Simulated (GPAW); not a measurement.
Computed results, one entry a study. Some values are withheld and marked by numbers in brackets.

```xyz
8
Lattice="2.715 0.000 0.000 0.000 2.715 0.000 0.000 0.000 29.440" Properties=species:S:1:pos:R:3 subject="Screening of a field by a 8-layer slab of Ir(100)" method="GPAW, PAW setups; slab in vacuum (and 2 further levels or steps)" program="GPAW 26.7.0" settings_of_one_run="mode pw, cutoff 400 eV, PBE, k mesh (12, 12), fermi-dirac smearing, smearing width 0.1 eV, nbands 160, dipole on, probe 5.8 Å" cost="10 runs, 2.5 h in all on 1 thread of Intel Xeon 6975P-C (Granite Rapids), shared host (the runs of this entry)" notes="The in-plane lattice was kept as typed, which isn’t the functional’s own and leaves some strain; spin-orbit coupling and temperature are left out." work_function_both_faces="5.54 eV" dipole_along_the_normal="-1.1e-5 e Å, near the numerical noise" induced_dipole_per_field="[1]" out_of_plane_polarisability_per_area_alpha_eps_0_a="16.8 Å"
Ir    1.358    1.358    8.000
Ir    0.000    0.000    9.920
Ir    1.358    1.358   11.840
Ir    0.000    0.000   13.760
Ir    1.358    1.358   15.708
Ir    0.000    0.000   17.650
Ir    1.358    1.358   19.615
Ir    0.000    0.000   21.459
```

Fill in the bracketed values.

[1] induced dipole per field (Ir(100)): 0.684 e Å per V/Å. The field induces 0.684 e Å per V/Å, a polarisable thickness α/(ε0 A) of 16.8 Å beside 13.5 Å between the outermost nuclei. A perfect conductor would give the distance between its two image planes; a dielectric of thickness t gives t(1 - 1/ε).

[Logs are printed without paths, hosts, clocks, repeated set-up lines and the standing remarks that a program may print on its own settings, such as how far it seeks lower states.]

[Hosts, paths, dates, database ids (printed as entryN), source tags and the programs' standing remarks are cut or masked in the printed files.]
